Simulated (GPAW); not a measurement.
**honeycomb SbBi monolayer in an electric field**

Aim: the dipole that a field along the normal induces in honeycomb SbBi monolayer.

Calculated with GPAW 26.7.0; GPAW, PAW setups; layer in a repeated cell with vacuum, relaxation of atoms and in-plane cell, in the first sound run; inputs show where later runs differ.

### Step 1. The structure

The cell holds 2 atoms: 1 Bi and 1 Sb. Its edges and angles: a = 4.240 Å, b = 4.240 Å, c = 15.690 Å, α = 90.0°, β = 90.0°, γ = 120.0°. Vacuum lies along c.

### Step 2. Relaxing the atoms

Forces are removed first; all later runs use this geometry.

run.py

```python
import json
import numpy as np
from ase import Atoms
from ase.filters import FrechetCellFilter
from ase.optimize import BFGS
from gpaw import GPAW, PW

slab = Atoms(
    ['Bi', 'Sb'],
    positions=[
        [2.12000, 1.22398, 7.00000],
        [-0.00000, 2.44797, 8.69000]],
    cell=[[4.24, 0.0, 0.0], [-2.12, 3.67195, 0.0], [0.0, 0.0, 15.69]],
    pbc=[True, True, True])

slab.calc = GPAW(mode=PW(600), xc='PBE', kpts={'size': (9, 9, 1), 'gamma': True},
                 occupations={'name': 'fermi-dirac', 'width': 0.05}, nbands='160%',
                 convergence={'density': 1e-05}, maxiter=200,
                 symmetry={'tolerance': 1e-3}, txt='slab.txt')
result = {}
# The in-plane cell is free; stress needs a cell that repeats along all three vectors
path = []
opt = BFGS(FrechetCellFilter(slab, mask=[1, 1, 0, 0, 0, 1]), maxstep=0.2)
opt.attach(lambda: path.append((slab.get_potential_energy(), slab.positions.tolist(), slab.get_forces().tolist())))
result['relaxed'] = bool(opt.run(fmax=0.02, steps=45))
result['path'] = path
result['cell'] = slab.cell.tolist()
print('in-plane lattice', slab.cell.cellpar().round(4)[[0, 1, 5]])
energy = slab.get_potential_energy()
fermi = slab.calc.get_fermi_level()
v = slab.calc.get_electrostatic_potential().mean((0, 1)) - fermi
n = slab.calc.get_pseudo_density().mean((0, 1))
L = slab.cell[2, 2]
z = np.arange(len(v)) * L / len(v)
low, high = slab.positions[:, 2].min(), slab.positions[:, 2].max()
below, above = np.interp([low - 4.8, high + 4.8], z, v)
slopes = [np.interp(x, z, np.gradient(v, z)) for x in (low - 4.8, high + 4.8)]
eps = np.array([[slab.calc.get_eigenvalues(k, s) for k in range(len(slab.calc.get_ibz_k_points()))]
                for s in range(slab.calc.get_number_of_spins())]) - fermi
top, bottom = eps[eps < 0].max(), eps[eps > 0].min()
dipole = slab.get_dipole_moment()[2]
print(f'energy {energy:.4f} eV, Fermi level {fermi:.4f} eV, dipole {dipole:.5f} e A')
print(f'potential 4.8 A off the faces, from the Fermi level: lower {below:.4f} eV, upper {above:.4f} eV')
print(f'slope of the potential there: lower {slopes[0]:.5f}, upper {slopes[1]:.5f} eV/A')
print(f'nearest levels on the mesh: {top:.4f} and {bottom:.4f} eV')
print('magnetic moment', round(slab.get_magnetic_moment(), 3))
result.update(energy=energy, fermi=fermi, dipole=dipole, below=below, above=above, slopes=slopes, edges=[top, bottom],
              z=z.tolist(), v=v.tolist(), n=n.tolist(), positions=slab.positions.tolist(),
              forces=slab.get_forces(apply_constraint=False).tolist(), moments=slab.get_magnetic_moments().tolist())
json.dump(result, open('result.json', 'w'))
```

The run is started by

```bash
> OMP_NUM_THREADS=1 OPENBLAS_NUM_THREADS=1 python run.py
```

The program printed:

```text
Step          Energy          fmax
BFGS:    0       -8.884621        0.100769
BFGS:    1       -8.885012        0.070252
BFGS:    2       -8.885393        0.004558
in-plane lattice [  4.2316   4.2316 120.    ]
energy -8.8854 eV, Fermi level -1.1710 eV, dipole -0.06761 e A
potential 4.8 A off the faces, from the Fermi level: lower 3.9022 eV, upper 4.1239 eV
slope of the potential there: lower -0.05093, upper -0.04974 eV/A
nearest levels on the mesh: -0.5148 and 0.4949 eV
magnetic moment 0.0
```

It took 97 s on 1 thread of Arm Neoverse V2, shared host; peak memory 0.33 GiB.

This step gave:

```yaml
dipole_along_the_normal: -0.06761 e·Å
levels_nearest_the_fermi_level_on_the_mesh: -0.5148, 0.4949 eV from the Fermi level
```

The electrostatic potential energy of an electron (without an applied field's), less the Fermi level, planar mean by z:

z (Å), electrostatic potential energy of an electron (without an applied field's), less the Fermi level, planar mean (eV) and a bar from the least value:
```
      0.0        4.0 ##############################
      0.5        4.0 ##############################
      1.0        4.0 ##############################
      1.5        3.9 ##############################
      2.0        3.9 ##############################
      2.5        3.9 #############################
      3.0        3.9 #############################
      3.5        3.8 #############################
      4.0        3.8 #############################
      4.5        3.7 #############################
      5.0        3.5 #############################
      5.5        2.9 ############################
      6.0        0.6 ########################
      6.5       -6.4 #############
      7.0      -14.2 
      7.5       -7.9 ##########
      8.0       -5.1 ###############
      8.5      -11.8 ####
      9.0       -9.0 ########
      9.5       -0.3 #######################
     10.0        3.0 ############################
     10.5        3.9 ##############################
     11.0        4.1 ##############################
     11.5        4.2 ##############################
     12.0        4.2 ##############################
     12.5        4.2 ##############################
     13.0        4.1 ##############################
     13.5        4.1 ##############################
     14.0        4.1 ##############################
     14.5        4.1 ##############################
     15.0        4.0 ##############################
     15.5        4.0 ##############################
```

The pseudo valence density, planar mean by z:

```csv
z (Å),"pseudo valence density, planar mean (e/Å³)"
3.0,6.3e-5
3.5,2.1e-4
4.0,7.2e-4
4.5,0.00250
5.0,0.00886
5.5,0.0316
6.0,0.109
6.5,0.356
7.0,0.941
7.5,0.417
8.0,0.311
8.5,0.862
9.0,0.610
9.5,0.152
10.0,0.0480
10.5,0.0138
11.0,0.00374
11.5,0.00103
12.0,2.9e-4
12.5,8.3e-5
```

The relaxation lowered the energy of the cell by 7.7e-4 eV (energies extrapolated to zero smearing; the optimiser's log prints free energies). The largest force left on a free atom is 0.0046 eV/Å.

### Step 3. Plane waves, PBE

With the geometry fixed, the planar mean of the potential gives the vacuum level on each side.

This step: GPAW, PAW setups; slab in vacuum (GPAW 26.7.0).

Changes to run.py since step 2:

```diff
@@ -3,4 +3,2 @@
 from ase import Atoms
-from ase.filters import FrechetCellFilter
-from ase.optimize import BFGS
 from gpaw import GPAW, PW
@@ -10,20 +8,13 @@
     positions=[
-        [2.12000, 1.22398, 7.00000],
-        [-0.00000, 2.44797, 8.69000]],
-    cell=[[4.24, 0.0, 0.0], [-2.12, 3.67195, 0.0], [0.0, 0.0, 15.69]],
-    pbc=[True, True, True])
+        [2.11578, 1.22155, 7.00000],
+        [0.00000, 2.44310, 8.68020]],
+    cell=[[4.23156, 0.0, 0.0], [-2.11578, 3.66465, 0.0], [0.0, 0.0, 15.6802]],
+    pbc=[True, True, False])
 
-slab.calc = GPAW(mode=PW(600), xc='PBE', kpts={'size': (9, 9, 1), 'gamma': True},
+slab.calc = GPAW(mode=PW(400), xc='PBE', kpts={'size': (9, 9, 1), 'gamma': True},
                  occupations={'name': 'fermi-dirac', 'width': 0.05}, nbands='160%',
                  convergence={'density': 1e-05}, maxiter=200,
+                 poissonsolver={'dipolelayer': 'xy'},
                  symmetry={'tolerance': 1e-3}, txt='slab.txt')
 result = {}
-# The in-plane cell is free; stress needs a cell that repeats along all three vectors
-path = []
-opt = BFGS(FrechetCellFilter(slab, mask=[1, 1, 0, 0, 0, 1]), maxstep=0.2)
-opt.attach(lambda: path.append((slab.get_potential_energy(), slab.positions.tolist(), slab.get_forces().tolist())))
-result['relaxed'] = bool(opt.run(fmax=0.02, steps=45))
-result['path'] = path
-result['cell'] = slab.cell.tolist()
-print('in-plane lattice', slab.cell.cellpar().round(4)[[0, 1, 5]])
 energy = slab.get_potential_energy()
```

The program printed:

```text
energy -8.7118 eV, Fermi level -1.1715 eV, dipole -0.04779 e A
potential 4.8 A off the faces, from the Fermi level: lower 3.7386 eV, upper 4.2947 eV
slope of the potential there: lower -0.00076, upper 0.00047 eV/A
nearest levels on the mesh: -0.5124 and 0.4918 eV
magnetic moment 0.0
```

Run time: 19 s. Hardware: 1 thread; peak memory 0.2 GiB.

Numbers from this step:

```
dipole along the normal                    : -0.04779 e·Å
levels nearest the Fermi level on the mesh : -0.5124, 0.4918 eV from the Fermi level
upper work function                        : 4.295 eV
lower work function                        : 3.739 eV
upper ionisation energy                    : 4.807 eV
```

Table of electrostatic potential energy of an electron (without an applied field's), less the Fermi level, planar mean by z:

```csv
z (Å),"electrostatic potential energy of an electron (without an applied field's), less the Fermi level, planar mean (eV)"
0.0,4.02
0.5,3.74
1.0,3.74
1.5,3.74
2.0,3.74
2.5,3.74
3.0,3.74
3.5,3.73
4.0,3.72
4.5,3.66
5.0,3.48
5.5,2.83
6.0,0.550
6.5,-6.50
7.0,-14.2
7.5,-7.84
8.0,-5.17
8.5,-11.8
9.0,-8.90
9.5,-0.298
10.0,2.98
10.5,3.93
11.0,4.20
11.5,4.27
12.0,4.29
12.5,4.29
13.0,4.29
13.5,4.29
14.0,4.29
14.5,4.29
15.0,4.29
15.5,4.16
```

The pseudo valence density, planar mean by z:

z (Å), pseudo valence density, planar mean (e/Å³) and a bar:
```
      3.0      0.000 
      3.5      0.000 
      4.0      0.001 
      4.5      0.003 
      5.0      0.009 
      5.5      0.032 #
      6.0      0.111 ####
      6.5      0.356 ############
      7.0      0.909 ##############################
      7.5      0.421 ##############
      8.0      0.321 ###########
      8.5      0.861 ############################
      9.0      0.598 ####################
      9.5      0.151 #####
     10.0      0.047 ##
     10.5      0.014 
     11.0      0.004 
     11.5      0.001 
     12.0      0.000 
     12.5      0.000
```

The layer is gapped, so the Fermi level lies somewhere inside the gap, set by smearing and numerics, and these work functions are no property of the material; the band edges below the vacuum level are. The potential is flat to 7.6e-4 eV/Å where it is read, so the vacuum is wide enough.

### Step 4. Field on

A uniform field along the normal polarises the slab; the atoms stay fixed, so this is the electronic response alone.

Changes to run.py since step 3:

```diff
@@ -4,2 +4,3 @@
 from gpaw import GPAW, PW
+from gpaw.external import ConstantElectricField
 
@@ -17,2 +18,3 @@
                  poissonsolver={'dipolelayer': 'xy'},
+                 external=ConstantElectricField(-0.2, [0, 0, 1]),
                  symmetry={'tolerance': 1e-3}, txt='slab.txt')
```

The program printed:

```text
energy -8.7293 eV, Fermi level -1.1614 eV, dipole -0.12713 e A
potential 4.8 A off the faces, from the Fermi level: lower 3.2630 eV, upper 4.7470 eV
slope of the potential there: lower -0.00053, upper 0.00076 eV/A
nearest levels on the mesh: -0.5178 and 0.4993 eV
magnetic moment 0.0
```

It took 52 s on 1 thread; peak memory 0.28 GiB.

This step gave:

| Item | Value |
| --- | --- |
| dipole along the normal | -0.1271 e·Å |
| levels nearest the Fermi level on the mesh | -0.5178, 0.4993 eV from the Fermi level |
| potential below the slab, the applied field's own ramp left out | 3.263 eV from the Fermi level |
| potential above the slab, the applied field's own ramp left out | 4.747 eV from the Fermi level |

Electrostatic potential energy of an electron (without an applied field's), less the Fermi level, planar mean against z:

```csv
z (Å),"electrostatic potential energy of an electron (without an applied field's), less the Fermi level, planar mean (eV)"
0.0,4.01
0.5,3.26
1.0,3.26
1.5,3.26
2.0,3.26
2.5,3.26
3.0,3.26
3.5,3.26
4.0,3.24
4.5,3.20
5.0,3.03
5.5,2.41
6.0,0.194
6.5,-6.78
7.0,-14.4
7.5,-7.91
8.0,-5.14
8.5,-11.7
9.0,-8.67
9.5,0.0155
10.0,3.36
10.5,4.35
11.0,4.63
11.5,4.71
12.0,4.74
12.5,4.74
13.0,4.75
13.5,4.75
14.0,4.75
14.5,4.75
15.0,4.75
15.5,4.39
```

The dipole is now -0.127 e Å, against -0.048 in the run without a field.

### Step 5. Field on

Changes to run.py since step 4:

```diff
@@ -18,3 +18,3 @@
                  poissonsolver={'dipolelayer': 'xy'},
-                 external=ConstantElectricField(-0.2, [0, 0, 1]),
+                 external=ConstantElectricField(-0.1, [0, 0, 1]),
                  symmetry={'tolerance': 1e-3}, txt='slab.txt')
```

The program printed:

```text
energy -8.7185 eV, Fermi level -1.1655 eV, dipole -0.08739 e A
potential 4.8 A off the faces, from the Fermi level: lower 3.4994 eV, upper 4.5196 eV
slope of the potential there: lower -0.00064, upper 0.00062 eV/A
nearest levels on the mesh: -0.5152 and 0.4956 eV
magnetic moment 0.0
```

The job ended after 56 s (1 thread; peak memory 0.28 GiB).

This step gave:

* dipole along the normal: -0.08739 e·Å
* levels nearest the Fermi level on the mesh: -0.5152, 0.4956 eV from the Fermi level
* potential below the slab, the applied field's own ramp left out: 3.499 eV from the Fermi level
* potential above the slab, the applied field's own ramp left out: 4.520 eV from the Fermi level

Electrostatic potential energy of an electron (without an applied field's), less the Fermi level, planar mean against z:

```csv
z (Å),"electrostatic potential energy of an electron (without an applied field's), less the Fermi level, planar mean (eV)"
0,4.01
1,3.50
2,3.50
3,3.50
4,3.48
5,3.25
6,0.372
7,-14.3
8,-5.15
9,-8.78
10,3.17
11,4.41
12,4.51
13,4.52
14,4.52
15,4.52
```

The dipole is now -0.0874 e Å, against -0.048 in the run without a field.

### Step 6. Field on

Changes to run.py since step 5:

```diff
@@ -18,3 +18,3 @@
                  poissonsolver={'dipolelayer': 'xy'},
-                 external=ConstantElectricField(-0.1, [0, 0, 1]),
+                 external=ConstantElectricField(-0.05, [0, 0, 1]),
                  symmetry={'tolerance': 1e-3}, txt='slab.txt')
```

The program printed:

```text
energy -8.7147 eV, Fermi level -1.1683 eV, dipole -0.06750 e A
potential 4.8 A off the faces, from the Fermi level: lower 3.6188 eV, upper 4.4069 eV
slope of the potential there: lower -0.00071, upper 0.00056 eV/A
nearest levels on the mesh: -0.5138 and 0.4937 eV
magnetic moment 0.0
```

The job ended after 55 s (1 thread; peak memory 0.28 GiB).

The electrostatic potential energy of an electron (without an applied field's), less the Fermi level, planar mean by z:

z (Å), electrostatic potential energy of an electron (without an applied field's), less the Fermi level, planar mean (eV) and a bar from the least value:
```
      0.0        4.0 #############################
      0.5        3.6 #############################
      1.0        3.6 #############################
      1.5        3.6 #############################
      2.0        3.6 #############################
      2.5        3.6 #############################
      3.0        3.6 #############################
      3.5        3.6 #############################
      4.0        3.6 #############################
      4.5        3.5 #############################
      5.0        3.4 ############################
      5.5        2.7 ###########################
      6.0        0.5 ########################
      6.5       -6.6 ############
      7.0      -14.3 
      7.5       -7.9 ##########
      8.0       -5.2 ###############
      8.5      -11.8 ####
      9.0       -8.8 #########
      9.5       -0.2 #######################
     10.0        3.1 ############################
     10.5        4.0 #############################
     11.0        4.3 ##############################
     11.5        4.4 ##############################
     12.0        4.4 ##############################
     12.5        4.4 ##############################
     13.0        4.4 ##############################
     13.5        4.4 ##############################
     14.0        4.4 ##############################
     14.5        4.4 ##############################
     15.0        4.4 ##############################
     15.5        4.2 ##############################
```

### Step 7. Field on

Changes to run.py since step 6:

```diff
@@ -18,3 +18,3 @@
                  poissonsolver={'dipolelayer': 'xy'},
-                 external=ConstantElectricField(-0.05, [0, 0, 1]),
+                 external=ConstantElectricField(0.05, [0, 0, 1]),
                  symmetry={'tolerance': 1e-3}, txt='slab.txt')
```

The program printed:

```text
energy -8.7099 eV, Fermi level -1.1753 eV, dipole -0.02771 e A
potential 4.8 A off the faces, from the Fermi level: lower 3.8598 eV, upper 4.1835 eV
slope of the potential there: lower -0.00088, upper 0.00046 eV/A
nearest levels on the mesh: -0.5109 and 0.4899 eV
magnetic moment 0.0
```

It took 55 s on 1 thread; peak memory 0.28 GiB.

Table of electrostatic potential energy of an electron (without an applied field's), less the Fermi level, planar mean by z:

z (Å), electrostatic potential energy of an electron (without an applied field's), less the Fermi level, planar mean (eV) and a bar from the least value:
```
      0.0        4.0 ##############################
      0.5        3.9 #############################
      1.0        3.9 #############################
      1.5        3.9 #############################
      2.0        3.9 #############################
      2.5        3.9 #############################
      3.0        3.9 #############################
      3.5        3.9 #############################
      4.0        3.8 #############################
      4.5        3.8 #############################
      5.0        3.6 #############################
      5.5        2.9 ############################
      6.0        0.6 ########################
      6.5       -6.4 #############
      7.0      -14.2 
      7.5       -7.8 ##########
      8.0       -5.2 ###############
      8.5      -11.8 ####
      9.0       -9.0 #########
      9.5       -0.4 #######################
     10.0        2.9 ############################
     10.5        3.8 #############################
     11.0        4.1 ##############################
     11.5        4.2 ##############################
     12.0        4.2 ##############################
     12.5        4.2 ##############################
     13.0        4.2 ##############################
     13.5        4.2 ##############################
     14.0        4.2 ##############################
     14.5        4.2 ##############################
     15.0        4.2 ##############################
     15.5        4.1 ##############################
```

### Step 8. In a field

Changes to run.py since step 7:

```diff
@@ -18,3 +18,3 @@
                  poissonsolver={'dipolelayer': 'xy'},
-                 external=ConstantElectricField(0.05, [0, 0, 1]),
+                 external=ConstantElectricField(0.1, [0, 0, 1]),
                  symmetry={'tolerance': 1e-3}, txt='slab.txt')
```

The program printed:

```text
energy -8.7090 eV, Fermi level -1.1795 eV, dipole -0.00779 e A
potential 4.8 A off the faces, from the Fermi level: lower 3.9815 eV, upper 4.0727 eV
slope of the potential there: lower -0.00099, upper 0.00042 eV/A
nearest levels on the mesh: -0.5094 and 0.4879 eV
magnetic moment 0.0
```

It took 63 s on 1 thread; peak memory 0.28 GiB.

Table of electrostatic potential energy of an electron (without an applied field's), less the Fermi level, planar mean by z:

z (Å), electrostatic potential energy of an electron (without an applied field's), less the Fermi level, planar mean (eV) and a bar from the least value:
```
        0        4.0 ##############################
        1        4.0 ##############################
        2        4.0 ##############################
        3        4.0 ##############################
        4        4.0 ##############################
        5        3.7 #############################
        6        0.7 ########################
        7      -14.1 
        8       -5.2 ###############
        9       -9.0 ########
       10        2.8 ############################
       11        4.0 ##############################
       12        4.1 ##############################
       13        4.1 ##############################
       14        4.1 ##############################
       15        4.1 ##############################
```

The dipole is now -0.00779 e Å, against -0.048 in the run without a field.

(Part 1 of 2 ends here.)

[Logs are printed without paths, hosts, clocks, repeated set-up lines and the standing remarks that a program may print on its own settings, such as how far it seeks lower states.]

[Hosts, paths, dates, database ids (printed as entryN), source tags and the programs' standing remarks are cut or masked in the printed files.]
